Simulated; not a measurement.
# I(V) of Cu(100) / 4.25 Å vacuum / Cu(100), part 2 of 2

How does Cu(100) / 4.25 Å vacuum / Cu(100) conduct as the bias rises, and where does the voltage fall?

unnamed code; plane-wave DFT, PBE, PAW files; density and current solved under bias between two reservoirs (Landauer), atoms on ideal sites; PAW set soft_1 (the session's first sound run).

So far. Step 2 (Current against voltage): The biased cycles converged, and the potential of a lead differs from one period to the next by at most 40 meV, within some hundredths of an eV as wanted.

## (4) The same junction, with changed settings: output.current_voltage.de = 0.02

A repeat with a changed input, to see how far the result depends on it.

This step: plane-wave DFT, PBE, PAW files; density and current solved under bias between two reservoirs (Landauer), atoms on ideal sites; changed: output.current_voltage.de = 0.02; PAW set soft_1.

File input.yaml:

```yaml
crystal:
  lattice:
    - [2.5561627297, 0.0, 0.0]
    - [0.0, 2.5561627297, 0.0]
    - [0.0, 0.0, 65.24448]
  atoms:
    - { symbol: Cu, position: [0.0, 0.0, 0.1072887699] }
    - { symbol: Cu, position: [0.5, 0.5, 0.1349919564] }
    - { symbol: Cu, position: [0.0, 0.0, 0.1626951429] }
    - { symbol: Cu, position: [0.5, 0.5, 0.1903983295] }
    - { symbol: Cu, position: [0.0, 0.0, 0.218101516] }
    - { symbol: Cu, position: [0.5, 0.5, 0.2458047026] }
    - { symbol: Cu, position: [0.0, 0.0, 0.2735078891] }
    - { symbol: Cu, position: [0.5, 0.5, 0.3012110756] }
    - { symbol: Cu, position: [0.0, 0.0, 0.3289142622] }
    - { symbol: Cu, position: [0.5, 0.5, 0.3566174487] }
    - { symbol: Cu, position: [0.0, 0.0, 0.3843206352] }
    - { symbol: Cu, position: [0.5, 0.5, 0.4120238218] }
    - { symbol: Cu, position: [0.0, 0.0, 0.4397270083] }
    - { symbol: Cu, position: [0.5, 0.5, 0.4674301949] }
    - { symbol: Cu, position: [0.5, 0.5, 0.5325698051] }
    - { symbol: Cu, position: [0.0, 0.0, 0.5602729917] }
    - { symbol: Cu, position: [0.5, 0.5, 0.5879761782] }
    - { symbol: Cu, position: [0.0, 0.0, 0.6156793648] }
    - { symbol: Cu, position: [0.5, 0.5, 0.6433825513] }
    - { symbol: Cu, position: [0.0, 0.0, 0.6710857378] }
    - { symbol: Cu, position: [0.5, 0.5, 0.6987889244] }
    - { symbol: Cu, position: [0.0, 0.0, 0.7264921109] }
    - { symbol: Cu, position: [0.5, 0.5, 0.7541952974] }
    - { symbol: Cu, position: [0.0, 0.0, 0.781898484] }
    - { symbol: Cu, position: [0.5, 0.5, 0.8096016705] }
    - { symbol: Cu, position: [0.0, 0.0, 0.8373048571] }
    - { symbol: Cu, position: [0.5, 0.5, 0.8650080436] }
    - { symbol: Cu, position: [0.0, 0.0, 0.8927112301] }
kpoints:
  mp_grid: { grid: [8, 8, 1] }
hamiltonian:
  xc: pbe
  pseudopotentials: { kind: paw, paw: { folder: soft_1 } }
scf:
  occupations: { method: fermi_dirac, width: 0.1 }
  max_iter: 80
output:
  current_voltage:
    leads: [[6, 8], [20, 22]]
    bias: [0.3, 0.6, 1.0, 1.5, 2.0]
    kmesh: [16, 16]
    de: 0.02
    electrode_ends: [13, 14]
  write_potential: true
  write_density: true
  volumetric_format: npy
```

The run is started by

```
$ dft run input.yaml --threads 4 --pin off --max-ram 15360MiB --backend cpu --events-out ev --progress --plain --runs-dir out
```

Numbers of over 12 decimals in the logs are rounded to 6 here.

Output:

```text
[...]
Crystal: 28 atoms, lattice volume = 426.305 Å³
Basis set: ecut = 420 eV, 8383 PW (Γ)
Bands: 320, of which v1, the nominal top of the filled ones, is band 266 counted from 1 (265 counted from 0)
Symmetry: 16 space group operations
[...]
k-points: 15 of 64
[...]
SCF iter   1: F=—  HF=-185527.330533 eV  |F-HF|=—  |Δ(HF+E_count)|=         —  Δρ=2.32e-1  dr2=1.38e2  ethr=3.10e-3  ⟨swp⟩=5.3  Hψ=16360  notcnv=0  defer=292
[...]
SCF iter  14: F=-185502.669005 eV  HF=-185502.669005 eV  |F-HF|=2.31e-8  |Δ(HF+E_count)|=   4.31e-9  Δρ=2.76e-6  dr2=3.11e-8  ethr=1.88e-11  ⟨swp⟩=11.9  Hψ=22353  notcnv=0
SCF 1 converged in 14 iterations: F = -185502.669005 eV  dr2 = 3.11e-8
[...]
bias +0 V, iteration  1: dr2 6.75e-2 eV, mean Fermi level 11.6966 eV
bias +0 V, iteration  2: dr2 1.41e-3 eV, mean Fermi level 11.6947 eV
bias +0 V, iteration  3: dr2 4.61e-3 eV, mean Fermi level 11.6975 eV
bias +0 V, iteration  4: dr2 1.59e-4 eV, mean Fermi level 11.6967 eV
bias +0 V, iteration  5: dr2 3.96e-5 eV, mean Fermi level 11.6970 eV
bias +0 V, iteration  6: dr2 2.96e-6 eV, mean Fermi level 11.6970 eV
bias +0 V, iteration  7: dr2 3.18e-7 eV, mean Fermi level 11.6971 eV
bias +0 V, iteration  8: dr2 6.27e-8 eV, mean Fermi level 11.6970 eV
bias +0.3 V, iteration  1: dr2 6.40e1 eV, mean Fermi level 11.7048 eV
bias +0.3 V, iteration  2: dr2 1.94e1 eV, mean Fermi level 11.6967 eV
bias +0.3 V, iteration  3: dr2 5.28e-1 eV, mean Fermi level 11.7025 eV
bias +0.3 V, iteration  4: dr2 2.84e-3 eV, mean Fermi level 11.6965 eV
bias +0.3 V, iteration  5: dr2 3.15e-4 eV, mean Fermi level 11.6968 eV
bias +0.3 V, iteration  6: dr2 5.49e-5 eV, mean Fermi level 11.6968 eV
bias +0.3 V, iteration  7: dr2 1.24e-5 eV, mean Fermi level 11.6969 eV
bias +0.3 V, iteration  8: dr2 1.01e-6 eV, mean Fermi level 11.6968 eV
bias +0.3 V, iteration  9: dr2 3.69e-7 eV, mean Fermi level 11.6968 eV
bias +0.3 V, iteration 10: dr2 4.22e-8 eV, mean Fermi level 11.6969 eV
bias +0.6 V, iteration  1: dr2 2.72e-3 eV, mean Fermi level 11.6979 eV
bias +0.6 V, iteration  2: dr2 7.05e-4 eV, mean Fermi level 11.6975 eV
bias +0.6 V, iteration  3: dr2 5.05e-5 eV, mean Fermi level 11.6972 eV
bias +0.6 V, iteration  4: dr2 1.96e-6 eV, mean Fermi level 11.6971 eV
bias +0.6 V, iteration  5: dr2 8.35e-6 eV, mean Fermi level 11.6973 eV
bias +0.6 V, iteration  6: dr2 1.25e-6 eV, mean Fermi level 11.6971 eV
bias +0.6 V, iteration  7: dr2 9.40e-8 eV, mean Fermi level 11.6971 eV
bias +1 V, iteration  1: dr2 6.40e-3 eV, mean Fermi level 11.6980 eV
bias +1 V, iteration  2: dr2 6.32e-4 eV, mean Fermi level 11.6965 eV
bias +1 V, iteration  3: dr2 3.87e-4 eV, mean Fermi level 11.6976 eV
bias +1 V, iteration  4: dr2 6.15e-5 eV, mean Fermi level 11.6967 eV
bias +1 V, iteration  5: dr2 5.04e-6 eV, mean Fermi level 11.6967 eV
bias +1 V, iteration  6: dr2 3.58e-7 eV, mean Fermi level 11.6967 eV
bias +1 V, iteration  7: dr2 1.54e-7 eV, mean Fermi level 11.6966 eV
bias +1 V, iteration  8: dr2 7.86e-8 eV, mean Fermi level 11.6966 eV
bias +1.5 V, iteration  1: dr2 5.34e-2 eV, mean Fermi level 11.7001 eV
bias +1.5 V, iteration  2: dr2 1.04e-2 eV, mean Fermi level 11.6987 eV
bias +1.5 V, iteration  3: dr2 2.53e-4 eV, mean Fermi level 11.6979 eV
bias +1.5 V, iteration  4: dr2 3.69e-4 eV, mean Fermi level 11.6999 eV
bias +1.5 V, iteration  5: dr2 1.31e-4 eV, mean Fermi level 11.6985 eV
bias +1.5 V, iteration  6: dr2 1.47e-5 eV, mean Fermi level 11.6984 eV
bias +1.5 V, iteration  7: dr2 1.58e-6 eV, mean Fermi level 11.6984 eV
bias +1.5 V, iteration  8: dr2 6.89e-7 eV, mean Fermi level 11.6984 eV
bias +1.5 V, iteration  9: dr2 8.62e-8 eV, mean Fermi level 11.6984 eV
bias +2 V, iteration  1: dr2 6.35e-1 eV, mean Fermi level 11.7072 eV
bias +2 V, iteration  2: dr2 7.00e-2 eV, mean Fermi level 11.7039 eV
bias +2 V, iteration  3: dr2 1.68e-2 eV, mean Fermi level 11.7018 eV
bias +2 V, iteration  4: dr2 2.38e-3 eV, mean Fermi level 11.7050 eV
bias +2 V, iteration  5: dr2 6.83e-4 eV, mean Fermi level 11.7036 eV
bias +2 V, iteration  6: dr2 1.56e-4 eV, mean Fermi level 11.7030 eV
bias +2 V, iteration  7: dr2 2.01e-5 eV, mean Fermi level 11.7032 eV
bias +2 V, iteration  8: dr2 2.86e-6 eV, mean Fermi level 11.7031 eV
bias +2 V, iteration  9: dr2 4.23e-7 eV, mean Fermi level 11.7030 eV
bias +2 V, iteration 10: dr2 1.13e-7 eV, mean Fermi level 11.7030 eV
bias +2 V, iteration 11: dr2 2.82e-8 eV, mean Fermi level 11.7030 eV
transmission: 146 of 1440 steps passed
transmission: 288 of 1440 steps passed
[...]
transmission: 1620 of 1620 steps passed
[...]
SCF converged after 14 iterations
Free energy (F): -185502.669005 eV
[...]
Internal energy: -185502.297908 eV  (E = F + TS)
E sigma→0 (E₀):  -185502.483456 eV
Entropy (-TS):   -0.371097 eV (-13.253 meV/atom)
Fermi energy:    11.690034 eV
[...]
--- Band table (eV; the first three rows and the last of 15) ---
  k-point 0: bands = [... 262 lower, 10.2180, 10.2180, 10.2230, 10.2279, 10.2279, 10.2298, 10.2298, 10.2406, ... 50 higher]
  k-point 1: bands = [... 262 lower, 10.1462, 10.1583, 10.1770, 10.1771, 10.2386, 10.2386, 10.2399, 10.2405, ... 50 higher]
  k-point 2: bands = [... 262 lower, 10.2013, 10.2014, 10.2035, 10.2044, 10.2481, 10.3157, 10.7470, 10.8354, ... 50 higher]
  k-point 14: bands = [... 262 lower, 14.2205, 14.2205, 14.8770, 14.8770, 14.8902, 14.8902, 15.6344, 15.6344, ... 50 higher]
--- Current–voltage curve ---
[...]
electrodes : end at 30.50 and 34.75 Å
  density    : 329 bands, filled at a thermal energy of 1.000e-1 eV; current at 300 K
[...]
+1     1.1729e-5           1.1650e-5            1.1729e-5      6.7476e-10     +0.926           1.57e-2           36.7   8
[...]
At 0 V the conductance is 1.1603e-5 S, 1.7758e14 S/m².
```

The job ended after 20 min (4 threads of Intel Xeon Platinum 8223CL at 3.00GHz (Skylake/Cascade Lake), shared host; peak memory 4.8 GiB).

Cell area 6.534 Å². Table of current through one cell, I by bias:

```
bias (V)  current through one cell, I (μA)
   0.000                                 0
   0.300                              3.48
   0.600                              6.99
   1.000                              11.7
   1.500                              17.8
   2.000                              24.6
```

Curves for up to five of the biases; the window between the two Fermi levels is ±V/2. The transmission per spin, zone mean by energy, zero at the mean Fermi level; read off at these points:

```csv
energy (eV),0 V,0.3 V,0.6 V,1.5 V,2 V
-1.2,-,-,-,-,0.167
-1.1,-,-,-,-,0.173
-1.0,-,-,-,0.125,0.151
-0.9,-,-,-,0.106,0.147
-0.8,-,-,-,0.111,0.129
-0.7,-,-,-,0.113,0.119
-0.6,-,-,-,0.115,0.120
-0.5,-,-,0.117,0.120,0.123
-0.4,-,0.123,0.123,0.124,0.127
-0.3,-,0.129,0.129,0.130,0.133
-0.2,0.135,0.135,0.135,0.137,0.138
-0.1,0.142,0.142,0.142,0.144,0.143
0.0,0.150,0.149,0.150,0.152,0.150
0.1,0.158,0.157,0.158,0.157,0.157
0.2,0.166,0.166,0.166,0.164,0.165
0.3,-,0.174,0.174,0.172,0.174
0.4,-,0.183,0.183,0.180,0.182
0.5,-,-,0.190,0.188,0.189
0.6,-,-,-,0.197,0.196
0.7,-,-,-,0.205,0.203
0.8,-,-,-,0.211,0.198
0.9,-,-,-,0.219,0.206
1.0,-,-,-,0.213,0.208
1.1,-,-,-,-,0.212
1.2,-,-,-,-,0.220
```

The open channels of the leads at 0 V, zone mean by energy, zero at the Fermi level:

| energy (eV) | channels left | channels right |
| --- | --- | --- |
| -0.260 | 0.863 | 0.863 |
| -0.240 | 0.863 | 0.863 |
| -0.220 | 0.863 | 0.863 |
| -0.180 | 0.879 | 0.879 |
| -0.160 | 0.895 | 0.895 |
| -0.140 | 0.895 | 0.895 |
| -0.120 | 0.895 | 0.895 |
| -0.080 | 0.895 | 0.895 |
| -0.060 | 0.895 | 0.895 |
| -0.040 | 0.895 | 0.895 |
| -0.020 | 0.910 | 0.910 |
| 0.000 | 0.926 | 0.926 |
| 0.020 | 0.926 | 0.926 |
| 0.040 | 0.926 | 0.926 |
| 0.060 | 0.926 | 0.926 |
| 0.080 | 0.926 | 0.926 |
| 0.120 | 0.926 | 0.926 |
| 0.140 | 0.926 | 0.926 |
| 0.160 | 0.926 | 0.926 |
| 0.180 | 0.895 | 0.895 |
| 0.220 | 0.926 | 0.926 |
| 0.240 | 0.926 | 0.926 |
| 0.260 | 0.926 | 0.926 |

Table of Hartree potential energy less that at 0 V, planar mean by z:

```
z (Å)  0.3 V (eV)  0.6 V (eV)  1 V (eV)  1.5 V (eV)  2 V (eV)
  0.0           0      0.0028    0.0082        0.01    0.0123
  2.5      0.0681       0.137     0.234       0.350     0.466
  5.0       0.133       0.265     0.447       0.669     0.894
  7.5       0.149       0.298     0.496       0.745     0.996
 10.0       0.147       0.294     0.490       0.736     0.984
 12.5       0.146       0.291     0.485       0.726     0.970
 15.0       0.141       0.281     0.469       0.700     0.931
 17.5       0.141       0.280     0.467       0.695     0.912
 20.0       0.139       0.276     0.460       0.685     0.898
 22.5       0.137       0.271     0.456       0.679     0.896
 25.0       0.140       0.278     0.466       0.693     0.907
 27.5       0.137       0.272     0.457       0.681     0.888
 30.0       0.132       0.268     0.444       0.656     0.839
 32.5      0.0151      0.0368    0.0691       0.126     0.190
 35.0      -0.128      -0.262    -0.456      -0.686    -0.904
 37.5      -0.137      -0.275    -0.460      -0.685    -0.899
 40.0      -0.141      -0.283    -0.472      -0.705    -0.930
 42.5      -0.139      -0.277    -0.462      -0.690    -0.906
 45.0      -0.139      -0.277    -0.461      -0.687    -0.904
 47.5      -0.143      -0.285    -0.476      -0.711    -0.941
 50.0      -0.142      -0.282    -0.472      -0.705    -0.933
 52.5      -0.145      -0.290    -0.485      -0.726    -0.964
 55.0      -0.148      -0.295    -0.494      -0.740    -0.984
 57.5      -0.149      -0.298    -0.497      -0.743    -0.987
 60.0      -0.138      -0.273    -0.456      -0.682    -0.908
 62.5     -0.0744      -0.144    -0.240      -0.363    -0.485
 65.0    -0.00656     -0.0103   -0.0139     -0.0232   -0.0320
```

The conductance at 0 V is unchanged within 0.05 %.

## (5) Outcome

| Quantity | Value |
| --- | --- |
| conductance at 0 V | 1.8e14 S/m² |
| current density at 0.3 V | 5.33e13 A/m² |
| current density at 0.6 V | 1.07e14 A/m² |
| current density at 1 V | 1.80e14 A/m² |
| current density at 1.5 V | 2.73e14 A/m² |
| current density at 2 V | 3.77e14 A/m² |
| voltage drop at 2 V | 1.82 V |

**Reading.** The junction passes 3.8e14 A/m² at 2 V and has a conductance of 1.8e14 S/m² at 0 V. With 0.15 G0 per surface cell the junction lies between tunnelling and contact. 90.8 % of the bias falls between the cuts in the two leads at 2 V, the rest at the reservoirs. I/V changes by a factor of 1.1 from 0.3 to 2 V: the curve is close to ohmic. At such a bias the atoms are still frozen at their places and the functional is that of the ground state; both are approximations. On every other k-point the current differs by up to 1.4 % (at 0.6 V), a sign, though no proof, that the mesh serves.

[Logs are printed without paths, hosts, clocks, repeated set-up lines and the standing remarks that a program may print on its own settings, such as how far it seeks lower states.]

[Hosts, paths, dates, database ids (printed as entryN), source tags and the programs' standing remarks are cut or masked in the printed files.]
